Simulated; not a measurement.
# What Mo2CO2 monolayer distorts into, part 3 of 3

Aim: this structure of Mo2CO2 monolayer is to be tested for unstable modes, and one is followed downhill.

DFT LDA, scalar-relativistic, plane waves, PAW.

So far. Step 4 (The mode frozen in, largest atomic shift 0.08 Å): The energy, extrapolated to zero smearing, is -2.32 meV/atom against the undistorted cell. Step 5 (Energy along the mode, all amplitudes (two of the runs …): The lowest of the steps tried is at 0.08 Å, 2.32 meV/atom below the parent; the bottom of the well need not coincide with a step.

### Step 6. Relaxing from the distorted cell (continued)

ELF in the bc plane at fractional x = 0.000, with atoms of C and Mo and O within 0.2 Å of it. It is the smooth field of the valence electrons, not physical close to the nuclei.

Values, 24 rows by 14 columns, each cell a mean:
```
0.00 0.00 0.00 0.00 0.00 0.00 0.00 0.00 0.00 0.00 0.00 0.00 0.00 0.00
0.00 0.00 0.00 0.00 0.00 0.00 0.00 0.00 0.00 0.00 0.00 0.00 0.00 0.00
0.00 0.00 0.00 0.00 0.00 0.00 0.00 0.00 0.00 0.00 0.00 0.00 0.00 0.00
0.00 0.00 0.00 0.00 0.00 0.00 0.00 0.00 0.00 0.00 0.00 0.00 0.00 0.00
0.00 0.00 0.00 0.00 0.00 0.00 0.00 0.00 0.00 0.00 0.00 0.00 0.00 0.00
0.00 0.00 0.00 0.00 0.00 0.00 0.00 0.00 0.00 0.00 0.00 0.00 0.00 0.00
0.00 0.00 0.00 0.00 0.00 0.00 0.00 0.00 0.00 0.00 0.00 0.00 0.00 0.00
0.00 0.00 0.00 0.00 0.00 0.00 0.00 0.00 0.00 0.00 0.00 0.00 0.00 0.00
0.00 0.00 0.00 0.00 0.00 0.00 0.00 0.00 0.00 0.00 0.00 0.00 0.00 0.00
0.00 0.00 0.00 0.00 0.00 0.00 0.00 0.00 0.00 0.00 0.00 0.00 0.00 0.00
0.00 0.00 0.00 0.00 0.00 0.00 0.00 0.00 0.00 0.00 0.00 0.00 0.00 0.00
0.00 0.00 0.00 0.00 0.00 0.00 0.00 0.00 0.00 0.00 0.00 0.00 0.00 0.00
0.00 0.00 0.00 0.00 0.00 0.00 0.00 0.00 0.00 0.00 0.00 0.00 0.00 0.00
0.00 0.00 0.00 0.00 0.00 0.00 0.02 0.10 0.23 0.31 0.32 0.25 0.12 0.02
0.02 0.02 0.03 0.04 0.06 0.10 0.16 0.48 0.77 0.71 0.68 0.78 0.58 0.16
0.34 0.27 0.18 0.37 0.62 0.58 0.63 0.49 0.30 0.38 0.40 0.37 0.37 0.37
0.41 0.66 0.64 0.30 0.23 0.32 0.33 0.25 0.22 0.23 0.25 0.41 0.68 0.57
0.43 0.34 0.35 0.42 0.43 0.41 0.28 0.34 0.64 0.60 0.64 0.54 0.28 0.39
0.05 0.20 0.60 0.75 0.66 0.73 0.70 0.26 0.14 0.21 0.18 0.10 0.06 0.06
0.00 0.01 0.07 0.15 0.19 0.16 0.07 0.01 0.00 0.00 0.01 0.01 0.00 0.00
0.00 0.00 0.00 0.00 0.00 0.00 0.00 0.00 0.00 0.00 0.00 0.00 0.00 0.00
0.00 0.00 0.00 0.00 0.00 0.00 0.00 0.00 0.00 0.00 0.00 0.00 0.00 0.00
0.00 0.00 0.00 0.00 0.00 0.00 0.00 0.00 0.00 0.00 0.00 0.00 0.00 0.00
0.00 0.00 0.00 0.00 0.00 0.00 0.00 0.00 0.00 0.00 0.00 0.00 0.00 0.00
```
Columns run along b (5.0 Å), rows up along c (32.6 Å). Atoms in or near the plane, at fractional coordinates: C at (0.00, 0.31), Mo at (0.39, 0.34), Mo at (0.68, 0.27), O at (0.70, 0.39), O at (0.31, 0.24).

Valence density in the bc plane at fractional x = 0.000, with atoms of C and Mo and O within 0.2 Å of it. It is the smooth field of the valence electrons, not physical close to the nuclei.

Ten steps, logarithmic in the rise over the least value, from '0' (0.0 e/Å³) to '9' (5.4 e/Å³), each cell a mean:
```
00000000000000
00000000000000
00000000000000
00000000000000
00000000000000
00000000000000
00000000000000
00000000000000
00000000000000
00000000000000
00000000000000
00000000000000
00000000000000
00000000011100
11112234799742
43469998555444
76545665444467
44466656999854
12589863455321
00000000000000
00000000000000
00000000000000
00000000000000
00000000000000
```
Columns run along b (5.0 Å), rows up along c (32.6 Å). Atoms in or near the plane, at fractional coordinates: C at (0.00, 0.31), Mo at (0.39, 0.34), Mo at (0.68, 0.27), O at (0.70, 0.39), O at (0.31, 0.24).

Electrostatic potential energy in the bc plane at fractional x = 0.000, with atoms of C and Mo and O within 0.2 Å of it. With pseudopotentials it is smooth inside the atoms' cores, unlike the true potential.

Values in eV, 24 rows by 14 columns, each cell a mean:
```
  0   0   0   0   0   0   0   0   0   0   0   0   0   0
  0   0   0   0   0   0   0   0   0   0   0   0   0   0
  0   0   0   0   0   0   0   0   0   0   0   0   0   0
  0   0   0   0   0   0   0   0   0   0   0   0   0   0
  0   0   0   0   0   0   0   0   0   0   0   0   0   0
  0   0   0   0   0   0   0   0   0   0   0   0   0   0
  0   0   0   0   0   0   0   0   0   0   0   0   0   0
  0   0   0   0   0   0   0   0   0   0   0   0   0   0
  0   0   0   0   0   0   0   0   0   0   0   0   0   0
  0   0   0   0   0   0   0   0   0   0   0   0   0   0
  0   0   0   0   0   0   0   0   0   0   0   0   0   0
  0   0   0   0   0   0   0   0   0   0   0   0   0   0
  0   0   0   0   0   0   0   0   0   0   0   0   0   0
  0   0   0   0   0   0   0   0   0   0   0   0   0   0
 -2  -2  -2  -4  -6  -7  -6  -5 -19 -36 -37 -24  -5  -2
 -7  -7 -12 -30 -45 -48 -47 -40 -19 -14 -13 -10  -8  -8
-44 -33 -13 -12 -18 -21 -21 -16 -14 -14 -13 -11 -18 -39
 -9  -9  -9 -13 -17 -15 -12 -30 -47 -49 -48 -43 -21 -10
 -3  -3  -7 -24 -32 -28 -12  -7 -12 -16 -15 -10  -5  -4
  0   0   0   0   0   0   0   0   0   0   0   0   0   0
  0   0   0   0   0   0   0   0   0   0   0   0   0   0
  0   0   0   0   0   0   0   0   0   0   0   0   0   0
  0   0   0   0   0   0   0   0   0   0   0   0   0   0
  0   0   0   0   0   0   0   0   0   0   0   0   0   0
```
Columns run along b (5.0 Å; values clipped at the 3rd and 97th percentile), rows up along c (32.6 Å). Atoms in or near the plane, at fractional coordinates: C at (0.00, 0.31), Mo at (0.39, 0.34), Mo at (0.68, 0.27), O at (0.70, 0.39), O at (0.31, 0.24).

The distorted start has space group P2_1/m; the relaxation ends in P2_1/m.

### Step 7. The phases reached

The phases reached along the modes that were followed are set side by side.

Energies are those of the first relaxation, on the mesh of the frozen mode; space group, volume and gap are those of the last relaxation. Phases, by row:

```
             mode frozen in  space group  energy from parent (meV/atom)  volume (Å³/atom)  gap on mesh (eV)  lowest zone-centre optical mode (cm⁻¹)  largest shift (Å)
                     parent        P-3m1                              0             52.44                 0                                       –                  –
q = (0, -0.5, 0), 122i cm⁻¹         P2/c                         -11.79             52.41                 0                                       –               0.15
q = (0, -0.5, 0), 106i cm⁻¹       P2_1/m                         -27.42             48.66                 0                                       –              0.426
```

### Step 8. Results

- unstable mode of the parent: q = (0, -0.5, 0), 106i cm⁻¹
- depth at the lowest point sampled: 2.32 meV/atom
- largest atomic shift at that point: 0.08 Å
- space group reached (within 0.01 Å): P2_1/m
- energy gained over the parent (first relaxation, on the mesh of the frozen mode): 27.4 meV/atom
- area per atom, phase reached: 1.49 Å²

Along this mode the structure falls into P2_1/m, 27.4 meV/atom below the parent. At the parent's cell the well is 2.318 meV/atom deep on the steps tried, with its lowest point at a shift of 0.08 Å. Relaxing atoms and cell changes the gain by +25.10 meV/atom against the lowest step (energies at zero smearing). Most of the total comes from this relaxation. The modes of the phase reached were not computed on this path. Of the 2 patterns followed to their end from this parent, this one reaches the lowest energy. Each path keeps the symmetry of its pattern, so a lower phase may lie along a pattern not tried. With no gap, or one that is small against the smearing, the frequencies hang on the k mesh and the smearing, most of all near Kohn anomalies. In a sheet or slab the interpolated bending branch near Γ is rough, since the rotational sum rule isn't imposed. The starting cell was built on a prototype and not taken from a measurement.

Measured cost of this study's runs, whether or not they are used above (LDA, Mo2CO2, cutoff 420 eV), all on 8 threads of Arm Neoverse V2, shared host:

| run | atoms | k-mesh | q-mesh | runs | wall time |
| --- | --- | --- | --- | --- | --- |
| SCF | 5 | 9×9×1 | – | 1 | 1.1 s |
| cell relaxation | 5 | 9×9×1 | – | 1 | 12 s |
| cell relaxation | 5 | 15×15×1 | – | 1 | 11 s |
| cell relaxation | 5 | 18×18×1 | – | 1 | 21 s |
| DFPT phonons | 5 | 18×18×1 | – | 1 | 2.2 min |
| DFPT phonons | 5 | 20×20×1 | 4×4×1 | 1 | 19 min |
| SCF | 10 | 12×8×1 | – | 10 | 9.3 to 14 s each |
| cell relaxation | 10 | 12×8×1 | – | 2 | 4 to 5.9 min each |

[Logs are printed without paths, hosts, clocks, repeated set-up lines and the standing remarks that a program may print on its own settings, such as how far it seeks lower states.]

[Hosts, paths, dates, database ids (printed as entryN), source tags and the programs' standing remarks are cut or masked in the printed files.]
